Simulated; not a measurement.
# TePtSe monolayer, Janus: phonon inputs changed

Wanted: the effect of changed and faulty phonon settings on TePtSe monolayer, Janus.

Calculated with an electronic-structure code; DFT PBEsol, scalar-relativistic, plane waves, PAW.

## Step 1: The starting structure

The cell holds 3 atoms: 1 Pt, 1 Se and 1 Te. Its edges and angles: a = 3.841 Å, b = 3.841 Å, c = 30.000 Å, α = 90.0°, β = 90.0°, γ = 120.0°. Vacuum lies along c.

Structure file:

```cif
data_structure
_symmetry_space_group_name_H-M 'P 1'
_symmetry_Int_Tables_number 1
_cell_length_a 3.8406
_cell_length_b 3.8406
_cell_length_c 30.0000
_cell_angle_alpha 90.000
_cell_angle_beta 90.000
_cell_angle_gamma 120.000
_cell_volume 383.22
loop_
_atom_site_label
_atom_site_type_symbol
_atom_site_fract_x
_atom_site_fract_y
_atom_site_fract_z
_atom_site_occupancy
Pt1 Pt 0.00000 0.00000 0.33361 1
Se2 Se 0.33333 0.66667 0.37605 1
Te3 Te 0.66667 0.33333 0.28701 1
```

## Step 2: Zone-centre response

The cell comes from relaxations at this level that are not shown. The zone centre comes first: it holds the modes that light can see, as far as symmetry allows. The response to a homogeneous field gives the Born charges and the dielectric tensor, and its change with displacement the Raman tensors.

input.yaml reads:

```yaml
crystal:
  lattice:
    - [3.8405922715, 0.0, 0.0]
    - [-1.9202961358, 3.3260504727, 0.0]
    - [0.0, 0.0, 30.0]
  atoms:
    - { symbol: Pt, position: [0.0, 0.0, 0.3336110261] }
    - { symbol: Se, position: [0.3333333333, 0.6666666667, 0.3760500326] }
    - { symbol: Te, position: [0.6666666667, 0.3333333333, 0.2870056079] }
  periodic: [true, true, false]
kpoints:
  mp_grid: { grid: [9, 9, 1] }
hamiltonian:
  xc: pbesol
scf:
  occupations: { method: fixed }
output:
  eigenvalues: true
phonons:
  method: dfpt
  dielectric: true
  raman: true
```

Launch:

```
> dft run input.yaml --threads 8 --pin off --max-ram 14336MiB --backend cpu --events-out ev --progress --plain --runs-dir out
```

Numbers of over 12 decimals in the logs are rounded to 6 here.

Output:

```text
Warning: phonons.dielectric: true without phonons.rigid_motions: the static dielectric tensor ε⁰ will be withheld (ε∞, Z* and the rows of modes are given); for a crystal or a slab, whose only rigid motions are the translations, set phonons.rigid_motions: translations
Engine: dft, aarch64-unknown-linux-gnu
Pseudopotentials: kind: paw
Pseudopotential: Pt, paw, valence charge 18, recommended cutoff 420 eV (normal), Pt.paw
Pseudopotential: Se, paw, valence charge 16, recommended cutoff 420 eV (normal), Se.paw
Pseudopotential: Te, paw, valence charge 16, recommended cutoff 420 eV (normal), Te.paw
Functional definition: PBEsol
  exchange = pbesol_x
  correlation = pbesol_c
Crystal: 3 atoms, lattice volume = 383.220 Å³
Basis set: ecut = 420 eV, 7493 PW (Γ), exchange–correlation on 54×54×432 points (8 copies of the dense FFT grid, shifted against one another)
Bands: 30, of which v1, the nominal top of the filled ones, is band 25 counted from 1 (24 counted from 0)
Symmetry: 6 space group operations
k-points: 25 of 81 (irreducible under 2 space group operations, time reversal used)
Non-local potential: Pt, projectors of the file, l = 0: 3, l = 1: 2, l = 2: 2, l = 3: 1
Non-local potential: Se, projectors of the file, l = 0: 2, l = 1: 2, l = 2: 3, l = 3: 1
Non-local potential: Te, projectors of the file, l = 0: 2, l = 1: 2, l = 2: 2, l = 3: 2
PAW form: soft (Blöchl's): semilocal exchange-correlation on the pseudo side does not see the compensation charge
PAW frozen core: Pt, regenerated for the run's functional, and the local potential with it (the file was generated under x = pbe(κ = 0.804, μ = 0.219515), c = pbe(β = 0.066725))
PAW frozen core: Se, regenerated for the run's functional, and the local potential with it (the file was generated under x = pbe(κ = 0.804, μ = 0.219515), c = pbe(β = 0.066725))
PAW frozen core: Te, regenerated for the run's functional, and the local potential with it (the file was generated under x = pbe(κ = 0.804, μ = 0.219515), c = pbe(β = 0.066725))
PAW one-centre angular grid: Pt, 590 points (default); XC on 64 Gauss nodes
PAW one-centre angular grid: Se, 590 points (default); XC on 64 Gauss nodes
PAW one-centre angular grid: Te, 590 points (default); XC on 64 Gauss nodes
Initial density: superposition of atomic densities (neutral atoms: chi_scale 0, normalization atom), corrected by the library's trained network
Initial wavefunctions: pseudopotential atomic-orbital guess
Functional: x = pbesol(κ = 0.804, μ = 0.123457), c = pbesol(β = 0.046)
SCF iter   1: F=—  HF=-24710.487774 eV  |F-HF|=—  |Δ(HF+E_count)|=         —  Δρ=1.98e-3  dr2=2.45e-2  ethr=1.77e-3  ⟨swp⟩=7.6  Hψ=3667  notcnv=0  defer=75
preconditioner: auto → Resta (q_TF=auto, 1.943 Å⁻¹)  ε∞=2.0  [insulator: Δε(μ)=1.040 eV  Ē_g=8.951 eV  n_scr=48 (ndim 8)  ℏωp=8.9 eV  f_vac=0.783  ε∞_Penn≈2.0  vacuum switching on, ρ_ref=5.8e-3 e/Å³]
SCF iter   2: F=—  HF=-24710.486095 eV  |F-HF|=—  |Δ(HF+E_count)|=   1.68e-3  Δρ=1.36e-3  dr2=6.77e-2  ethr=4.91e-5  ⟨swp⟩=4.9  Hψ=2036  notcnv=0  defer=75
SCF iter   3: F=—  HF=-24710.481837 eV  |F-HF|=—  |Δ(HF+E_count)|=   4.26e-3  Δρ=7.57e-4  dr2=1.73e-2  ethr=4.91e-5  ⟨swp⟩=4.0  Hψ=1115  notcnv=0  defer=75
SCF iter   4: F=—  HF=-24710.480782 eV  |F-HF|=—  |Δ(HF+E_count)|=   1.06e-3  Δρ=4.00e-4  dr2=9.30e-4  ethr=3.47e-5  ⟨swp⟩=2.6  Hψ=951  notcnv=0  defer=75
SCF iter   5: F=—  HF=-24710.480706 eV  |F-HF|=—  |Δ(HF+E_count)|=   7.57e-5  Δρ=1.44e-4  dr2=5.36e-5  ethr=1.86e-6  ⟨swp⟩=3.0  Hψ=1159  notcnv=0  defer=75
SCF iter   6: F=—  HF=-24710.480755 eV  |F-HF|=—  |Δ(HF+E_count)|=   4.87e-5  Δρ=3.02e-5  dr2=2.20e-6  ethr=1.07e-7  ⟨swp⟩=3.2  Hψ=1334  notcnv=0  defer=75
SCF iter   7: F=—  HF=-24710.480870 eV  |F-HF|=—  |Δ(HF+E_count)|=   1.15e-4  Δρ=8.50e-6  dr2=2.33e-7  ethr=4.39e-9  ⟨swp⟩=2.9  Hψ=1574  notcnv=0  defer=75
SCF iter   8: F=—  HF=-24710.480870 eV  |F-HF|=—  |Δ(HF+E_count)|=   6.29e-7  Δρ=1.61e-6  dr2=1.36e-8  ethr=4.66e-10  ⟨swp⟩=4.0  Hψ=1714  notcnv=0  defer=75
SCF iter   9: F=—  HF=-24710.480870 eV  |F-HF|=—  |Δ(HF+E_count)|=   4.06e-8  Δρ=6.17e-7  dr2=1.19e-9  ethr=2.73e-11  ⟨swp⟩=2.6  Hψ=1361  notcnv=0  defer=75
SCF iter  10: F=—  HF=-24710.480870 eV  |F-HF|=—  |Δ(HF+E_count)|=   9.23e-9  Δρ=1.74e-7  dr2=1.73e-10  ethr=2.39e-12  ⟨swp⟩=3.1  Hψ=1541  notcnv=0  defer=75
SCF iter  11: F=-24710.480870 eV  HF=-24710.480870 eV  |F-HF|=7.28e-11  |Δ(HF+E_count)|=  9.53e-10  Δρ=5.89e-8  dr2=3.84e-11  ethr=1.00e-12  ⟨swp⟩=29.8  Hψ=7628  notcnv=0
SCF 1 converged in 11 iterations: F = -24710.480870 eV  dr2 = 3.84e-11
  greatest PAW one-centre occupation: 1.000 electrons in one spin orbital (limit 2), on the Pt atom at site 0 (counted from 0), in its partial waves of l = 0
NSCF: frozen V_eff on 2 k-points
DFPT response loops at Γ: preconditioner auto → none (the input reference at scf.mixing.eps_inf says where Resta's filter doesn't serve); β = 0.50; Broyden in place of MSR1
── the response to a field inside a basis, on 16×16×2 k-points: an SCF that follows is theirs, and a resumed run solves both again ──
Bands: 26, of which v1, the nominal top of the filled ones, is band 25 counted from 1 (24 counted from 0)
k-points: 136
Initial density: handed on by an earlier stage of this run
Initial wavefunctions: pseudopotential atomic-orbital guess (no wavefunctions were taken with the density)
Eigensolver: Dense (136 Hₖ)
SCF iter   1: F=—  HF=-24710.465760 eV  |F-HF|=—  |Δ(HF+E_count)|=         —  Δρ=9.57e-5  dr2=1.08e-5  ethr=1.00e-1
preconditioner: auto → Resta (q_TF=auto, 1.943 Å⁻¹)  ε∞=3.0  [insulator: Δε(μ)=1.024 eV  Ē_g=6.257 eV  n_scr=48 (ndim 8)  ℏωp=8.9 eV  f_vac=0.783  ε∞_Penn≈3.0  vacuum switching on, ρ_ref=2.8e-3 e/Å³]
SCF iter   2: F=—  HF=-24710.465763 eV  |F-HF|=—  |Δ(HF+E_count)|=   2.29e-6  Δρ=4.79e-5  dr2=4.56e-6  ethr=2.15e-8
SCF iter   3: F=—  HF=-24710.465764 eV  |F-HF|=—  |Δ(HF+E_count)|=   1.50e-6  Δρ=2.30e-5  dr2=8.84e-6  ethr=9.12e-9
SCF iter   4: F=—  HF=-24710.465764 eV  |F-HF|=—  |Δ(HF+E_count)|=   4.12e-7  Δρ=6.01e-6  dr2=2.89e-7  ethr=9.12e-9
SCF iter   5: F=—  HF=-24710.465764 eV  |F-HF|=—  |Δ(HF+E_count)|=   3.49e-8  Δρ=2.72e-6  dr2=6.48e-8  ethr=5.77e-10
SCF iter   6: F=—  HF=-24710.465764 eV  |F-HF|=—  |Δ(HF+E_count)|=   2.41e-8  Δρ=9.56e-7  dr2=5.80e-9  ethr=1.30e-10
SCF iter   7: F=—  HF=-24710.465764 eV  |F-HF|=—  |Δ(HF+E_count)|=   3.58e-8  Δρ=2.34e-7  dr2=5.32e-10  ethr=1.16e-11
SCF iter   8: F=-24710.465764 eV  HF=-24710.465764 eV  |F-HF|=3.57e-10  |Δ(HF+E_count)|=   3.51e-9  Δρ=7.76e-8  dr2=3.54e-11  ethr=1.06e-12
SCF 1 converged in 8 iterations: F = -24710.465764 eV  dr2 = 3.54e-11
DFPT response loops at Γ: mixed as the last ones told, above
DFPT response loops at Γ: mixed as the last ones told, above
SCF converged after 11 iterations
Free energy (F): -24710.480870 eV
Harris-Foulkes:  -24710.480870 eV  (|F-HF|=7.28e-11)
Internal energy: -24710.480870 eV  (E = F + TS)
E sigma→0 (E₀):  -24710.480870 eV
Fermi energy:    -5.243148 eV
--- Per-component energies (eV) ---
  E_band       = -1725.097524
  E_kinetic    = 937.868014
  E_local      = -114455.844199  (includes V_loc(G=0)·N_el)
  E_nonlocal   = -697.419090
  E_hartree    = 56725.332292
  E_xc         = -487.080049
  E_vxc        = -504.691447  (∫ρ·V_xc dr)
  E_paw        = -15769.993097  (= ΣΔE_a)
  E_vpaw       = -455.674811  (= ΣTr[D̂ρ^β])
  E_aug_tail   = -0.000606  (compensation charges beyond the density's cutoff)
  E_ewald      = 49034.985617
  E_core_change = 1.670247  (= ΣΔE_core)
  E_smearing   = -0.000000  (= −TS)
  E_closure    = 0.000000  (closes the sum)
  Σ components = -24710.480870   (vs F -24710.480870, Δ=0.00e0)
--- Band table (eV; the first three rows and the last of 25) ---
  k-point 0: bands = [... 21 lower, -6.9556, -5.8394, -5.2431, -5.2431, -2.4358, -2.4358, -1.3501 (-1.3503°), -0.3730, ... 1 higher]
  k-point 1: bands = [... 21 lower, -7.2187, -5.7507, -5.4359, -5.3097, -3.3214, -2.6473, -0.9471 (-0.9477°), -0.0472, ... 1 higher]
  k-point 2: bands = [... 21 lower, -7.7125, -6.0685, -5.6657, -5.4486, -4.2164, -2.8795, -0.3552 (-0.3555°), -0.2657, ... 1 higher]
  k-point 24: bands = [... 21 lower, -7.9001, -7.1169, -6.8999, -5.7461, -4.1666, -3.3176, -0.0258 (-0.0258°), 0.7489, ... 1 higher]
  ° read free of the cell's end (the report's vacuum.weakly_bound_levels)
--- Phonons (Γ-DFPT): 6 representative perturbations + reference, on 25 of 81 k-points (Σ response iterations 28) ---
  k mesh reduced under 2 symmetry operations, with k and −k counted as one. Each operation leaves every solved perturbation unchanged. A smaller set is not considered because the run solves the response to a homogeneous field
  ASR residual: 6.159e-5 → 0.000e0 eV/Å²; symmetrization residual: 6.818e-5 eV/Å²
  ASR residual per site (eV/Å²): 4.91e-5 6.16e-5 1.27e-5
  Γ frequencies (cm⁻¹): 0.00 0.00 0.00 151.62 151.62 173.51 198.57 198.57 209.46
  ε∞ (high-frequency dielectric tensor):
        5.106390     0.000000    -0.000000
        0.000000     5.106390    -0.000000
       -0.000000    -0.000000     1.172673
  α∞ (the layer's polarisability for a field applied outside it; Å, Gaussian; ε∞ is over the cell's 30.000 Å):
        9.803285     0.000000    -0.000000
        0.000000     9.803285    -0.000000
       -0.000000    -0.000000     0.412226
  ε⁰ (static dielectric tensor): not given — the deck does not say what the cell's rigid motions are, and on a molecule in a box or a wire the rigid rotations would enter the sum over the modes at Γ. For a crystal or a slab, whose only rigid motions are the translations, set phonons.rigid_motions: translations.
  Born effective charges Z* (e; rows j = field, columns β = displacement):
    site 0:
         1.80124    0.00000    0.00000
         0.00000    1.80124   -0.00000
        -0.00000   -0.00000   -0.04414
    site 1:
        -1.69472   -0.00000   -0.00000
        -0.00000   -1.69472    0.00000
         0.00000    0.00000    0.01156
    site 2:
        -0.10652    0.00000   -0.00000
         0.00000   -0.10652    0.00000
         0.00000    0.00000    0.03258
  Z* charge neutrality: 1.281e-3 e pre-enforcement
  solved inside a basis spanned on kpoints, on 16×16×2 k-points transformed towards the longest dipole: ε∞ is read to err by 2.0e-2, Z* by 2.0e-2 e (field_mesh: kpoints solves on kpoints); Z* is corrected for what the basis lacks
  Raman tensors (in the event stream and the table raman_tensors.tsv): an entry may err by 2.0e1 Å², one of the second-order susceptibility by 1.0e1 pm/V (basis, points and sum rule); their sum over the sites missed zero by 7.777e-4 Å² ahead of its enforcement
  optical modes at Γ without the LO–TO term, one row a degenerate level:
      ω (cm⁻¹)  modes    IR ((D/Å)²/amu)  static Raman (Å⁴/amu)  depolarisation
        151.62      2             0.5206              2697.2617           0.750
        173.51      1             0.0002                96.8568           0.104
        198.57      2             1.9290                 3.0117           0.750
        209.46      1             0.0003              2992.2533           0.127
```

Run time: 14 min. Hardware: 8 threads of Arm Neoverse V1, shared host; peak memory 4.1 GiB.

This step gave:

```yaml
gap_on_the_k_mesh: 1.024 eV
sum_rule_residual_before_enforcement: 6.16e-5 eV/Å²
miss_of_the_charge_sum_rule: 0.001281 e
estimated_error_of_the_dielectric_tensor: 0.01963
estimated_error_of_the_born_charges: 0.02016 e
point_group: 3m
area_per_atom: 4.258 Å²
highest_optical_mode_at_the_zone_centre_no_lo_to_term: 209.5 cm⁻¹
lowest_optical_zone_centre_mode: 151.6 cm⁻¹
largest_born_charge_third_of_the_trace: 1.186 e
```

Without the LO-TO term. Patterns of degenerate modes are one choice out of their space. The modes at Γ (shares of kinetic energy by element, %):

| mode | frequency (cm⁻¹) | symmetry | Pt % | Se % | Te % |
| --- | --- | --- | --- | --- | --- |
| 1 | 0.0 | acoustic | 49 | 20 | 32 |
| 2 | 0.0 | acoustic | 49 | 20 | 32 |
| 3 | 0.0 | acoustic | 49 | 20 | 32 |
| 4 | 151.6 | E | 2 | 47 | 51 |
| 5 | 151.6 | E | 2 | 47 | 51 |
| 6 | 173.5 | A1 | 10 | 26 | 63 |
| 7 | 198.6 | E | 49 | 33 | 17 |
| 8 | 198.6 | E | 49 | 33 | 17 |
| 9 | 209.5 | A1 | 41 | 54 | 5 |

Displacements in mode 5 (151.6 cm⁻¹), the largest set to 1:
```
Pt1 -0.13 -0.02  0.00
Se2 -1.00 -0.12  0.00
Te3  0.82  0.10  0.00
```

Displacements in mode 9 (209.5 cm⁻¹), the largest set to 1:
```
Pt1  0.00  0.00 -0.56
Se2  0.00  0.00  1.00
Te3  0.00  0.00  0.23
```

Before it was imposed, the acoustic sum rule was missed by 6.2e-5 eV/Å² and the charge sum rule by 0.0013 e. Small misses are needed for a sound result but don't prove that mesh and cutoff are converged. The lowest optical mode is real, 152 cm⁻¹.

## Step 3: Phonons on a q mesh

Stability and thermal properties need the whole zone. Linear response on a 3×3×1 q mesh gives force constants as far as a supercell of that size would, and the tensors from the zone-centre run are typed in so that the long-range dipole term is interpolated apart.

input.yaml, the sections that differ from step 2:

```yaml
phonons:
  method: dfpt
  qmesh: [3, 3, 1]
  temperatures: { t_max: 1000, t_step: 50 }
  qpath:
    path:
      - [0.0, 0.0, 0.0]
      - [0.5, 0.0, 0.0]
      - [0.33333333, 0.33333333, 0.0]
      - [0.0, 0.0, 0.0]
    npoints: 10
  isolated: true
  non_analytic_term:
    high_frequency_dielectric_tensor: [[5.1064, 0.0, 0.0], [0.0, 5.1064, 0.0], [0.0, 0.0, 1.1727]]
    born_effective_charges:
      - { species: Pt, tensor: [[1.8012, 0.0, 0.0], [0.0, 1.8012, 0.0], [0.0, 0.0, -0.0441]] }
      - { species: Se, tensor: [[-1.6947, 0.0, 0.0], [0.0, -1.6947, 0.0], [0.0, 0.0, 0.0116]] }
      - { species: Te, tensor: [[-0.1065, 0.0, 0.0], [0.0, -0.1065, 0.0], [0.0, 0.0, 0.0326]] }
    source: "zone-centre run at this cell"
# crystal, kpoints, hamiltonian, scf, output: as in step 2
```

Output:

```text
Warning: phonons: the dynamical matrix that this run interpolates holds no multipole term above the dipole-dipole one, and a site of this crystal is no centre of inversion, so its interpolated transverse optical and acoustic branches and sound speeds can stay off near Gamma, and the density of states and the thermodynamics with them. What a run solves at a wave vector of phonons.qpoints, Gamma apart, where the deck admits one, is free of this, and under fd what a larger phonons.supercell samples
[...]
Crystal: 3 atoms, lattice volume = 383.220 Å³
Basis set: ecut = 420 eV, 7493 PW (Γ), exchange–correlation on 54×54×432 points (8 copies of the dense FFT grid, shifted against one another)
Bands: 30, of which v1, the nominal top of the filled ones, is band 25 counted from 1 (24 counted from 0)
Symmetry: 6 space group operations
k-points: 12 of 81 (time reversal used)
[...]
SCF iter   1: F=—  HF=-24710.489620 eV  |F-HF|=—  |Δ(HF+E_count)|=         —  Δρ=1.98e-3  dr2=2.44e-2  ethr=1.77e-3  ⟨swp⟩=7.4  Hψ=1729  notcnv=0  defer=36
[...]
SCF iter  13: F=-24710.480870 eV  HF=-24710.480870 eV  |F-HF|=6.55e-11  |Δ(HF+E_count)|=  4.73e-11  Δρ=1.61e-8  dr2=3.42e-12  ethr=1.00e-12  ⟨swp⟩=7.2  Hψ=1799  notcnv=0
SCF 1 converged in 13 iterations: F = -24710.480870 eV  dr2 = 3.42e-12
[...]
NSCF: frozen V_eff on 12 k-points
[...]
DFPT response loops at q = (0, 0, 0) (fractional): preconditioner auto → none (the input reference at scf.mixing.eps_inf says where Resta's filter doesn't serve); β = 0.50; Broyden in place of MSR1
[...]
SCF converged after 13 iterations
Free energy (F): -24710.480870 eV
[...]
Internal energy: -24710.480870 eV  (E = F + TS)
E sigma→0 (E₀):  -24710.480870 eV
Fermi energy:    -5.243146 eV
[...]
--- Band table (eV; the first three rows and the last of 12) ---
  k-point 0: bands = [... 21 lower, -6.9556, -5.8394, -5.2431, -5.2431, -2.4358, -2.4358, -1.3501 (-1.3503°), -0.3730, ... 1 higher]
  k-point 1: bands = [... 21 lower, -7.2187, -5.7507, -5.4359, -5.3097, -3.3214, -2.6473, -0.9471 (-0.9477°), -0.0472, ... 1 higher]
  k-point 2: bands = [... 21 lower, -7.7125, -6.0685, -5.6657, -5.4486, -4.2164, -2.8795, -0.3552 (-0.3555°), -0.2657, ... 1 higher]
  k-point 11: bands = [... 21 lower, -8.2714, -7.5976, -6.7081, -6.5284, -4.2191, -3.4367, -0.1428, 1.6209, ... 1 higher]
  ° read free of the cell's end (the report's vacuum.weakly_bound_levels)
--- Phonons (Γ-DFPT): 6 representative perturbations + reference (Σ response iterations 29) ---
  ASR residual: 5.260e-5 → 0.000e0 eV/Å²; symmetrization residual: 3.707e-5 eV/Å²
  ASR residual per site (eV/Å²): 5.26e-5 3.69e-5 4.12e-5
  Γ frequencies (cm⁻¹): 0.00 0.00 0.00 151.62 151.62 173.51 198.57 198.57 209.46
--- Phonons (arbitrary-q DFPT): 3 irreducible q on the 3×3×1 mesh ---
  q = [0.0000, 0.0000, 0.0000] (star 1, of the zone-centre solve; hermiticity 4.88e-6, symmetrization 1.48e-10): -0.00 0.00 0.00 151.62 151.62 173.51 198.57 198.57 209.46
  q = [0.0000, 0.3333, 0.0000] (star 6, 9 solved perturbations on 45 of 81 k-point pairs; hermiticity 2.75e-6, symmetrization 3.41e-10): 47.03 67.01 103.45 151.58 164.81 179.88 190.34 192.65 201.17
  q = [0.3333, 0.3333, 0.0000] (star 2, 6 solved perturbations in 192 linear systems a pass and spin channel, the states on 45 of 81 k-point pairs; hermiticity 2.58e-6, symmetrization 5.17e-7): 64.68 111.38 117.87 157.17 157.53 179.12 181.26 189.72 194.33
  sum rule: each row above includes the acoustic sum rule's correction from the zone centre's row sums; it moved no ω² by more than (0.36 cm⁻¹)²
  mesh force constants: q→R imaginary residual 0.00e0; ASR residual 5.260e-5 → 0.000e0 eV/Å²; symmetrization residual 7.105e-15 eV/Å²
  interpolated dispersion: 31 rows × 9 modes
  density of states and harmonic sums: on the 21×21×1 q-mesh, interpolated from the force constants of a 3×3×1 supercell (with the dipole–dipole term of supplied tensors)
  largest difference from the sums on the solved wave vectors: F 7.00e-2 eV, S 8.76e-5 and C_V 1.76e-5 eV/K
  zero-point energy: 0.079909 eV/cell   skipped modes (ω ≤ 0): 10, of them read as no rigid motion or as one in doubt: 7 (1.224e-1 modes/cell left out, lowest -10.59 cm⁻¹)   left out of the sums: 1.44e-2 of the cell's modes: C_V's classical limit lies that fraction below 3 k_B per atom; for a crystal, a wire or a layer, F and S can be off by more, and a phonons.interpolated_qmesh denser along its periods is the remedy for the sampling
```

It took 2.8 min on 8 threads; peak memory 2.2 GiB.

Numbers from this step:

| Item | Value |
| --- | --- |
| sum-rule residual before enforcement | 5.26e-5 eV/Å² |
| lowest frequency on the path | -10.66 cm⁻¹ |
| highest frequency on the path or at a solved wavevector | 209.5 cm⁻¹ |
| lowest mode on the q mesh (acoustic modes at Γ apart) | 47.03 cm⁻¹ |

Frequencies (cm⁻¹) solved at each irreducible wavevector; negative means imaginary. Frequencies by wavevector, by row:

| q in reciprocal lattice units | star | mode 1 | mode 2 | mode 3 | mode 4 | mode 5 | mode 6 | mode 7 | mode 8 | mode 9 |
| --- | --- | --- | --- | --- | --- | --- | --- | --- | --- | --- |
| 0 0 0 | 1 | 0 | 0 | 0 | 151.6 | 151.6 | 173.5 | 198.6 | 198.6 | 209.5 |
| 0 0.3333 0 | 6 | 47 | 67 | 103.5 | 151.6 | 164.8 | 179.9 | 190.3 | 192.7 | 201.2 |
| 0.3333 0.3333 0 | 2 | 64.7 | 111.4 | 117.9 | 157.2 | 157.5 | 179.1 | 181.3 | 189.7 | 194.3 |

Symmetry leaves 3 wavevectors to solve. The lowest mode among them, the acoustic zeros apart, lies at q = (0, 0.333, 0) and is real, 47.0 cm⁻¹. Between them the interpolated path dips to 11i cm⁻¹.

(Part 1 of 2 ends here.)

[Logs are printed without paths, hosts, clocks, repeated set-up lines and the standing remarks that a program may print on its own settings, such as how far it seeks lower states.]

[Hosts, paths, dates, database ids (printed as entryN), source tags and the programs' standing remarks are cut or masked in the printed files.]
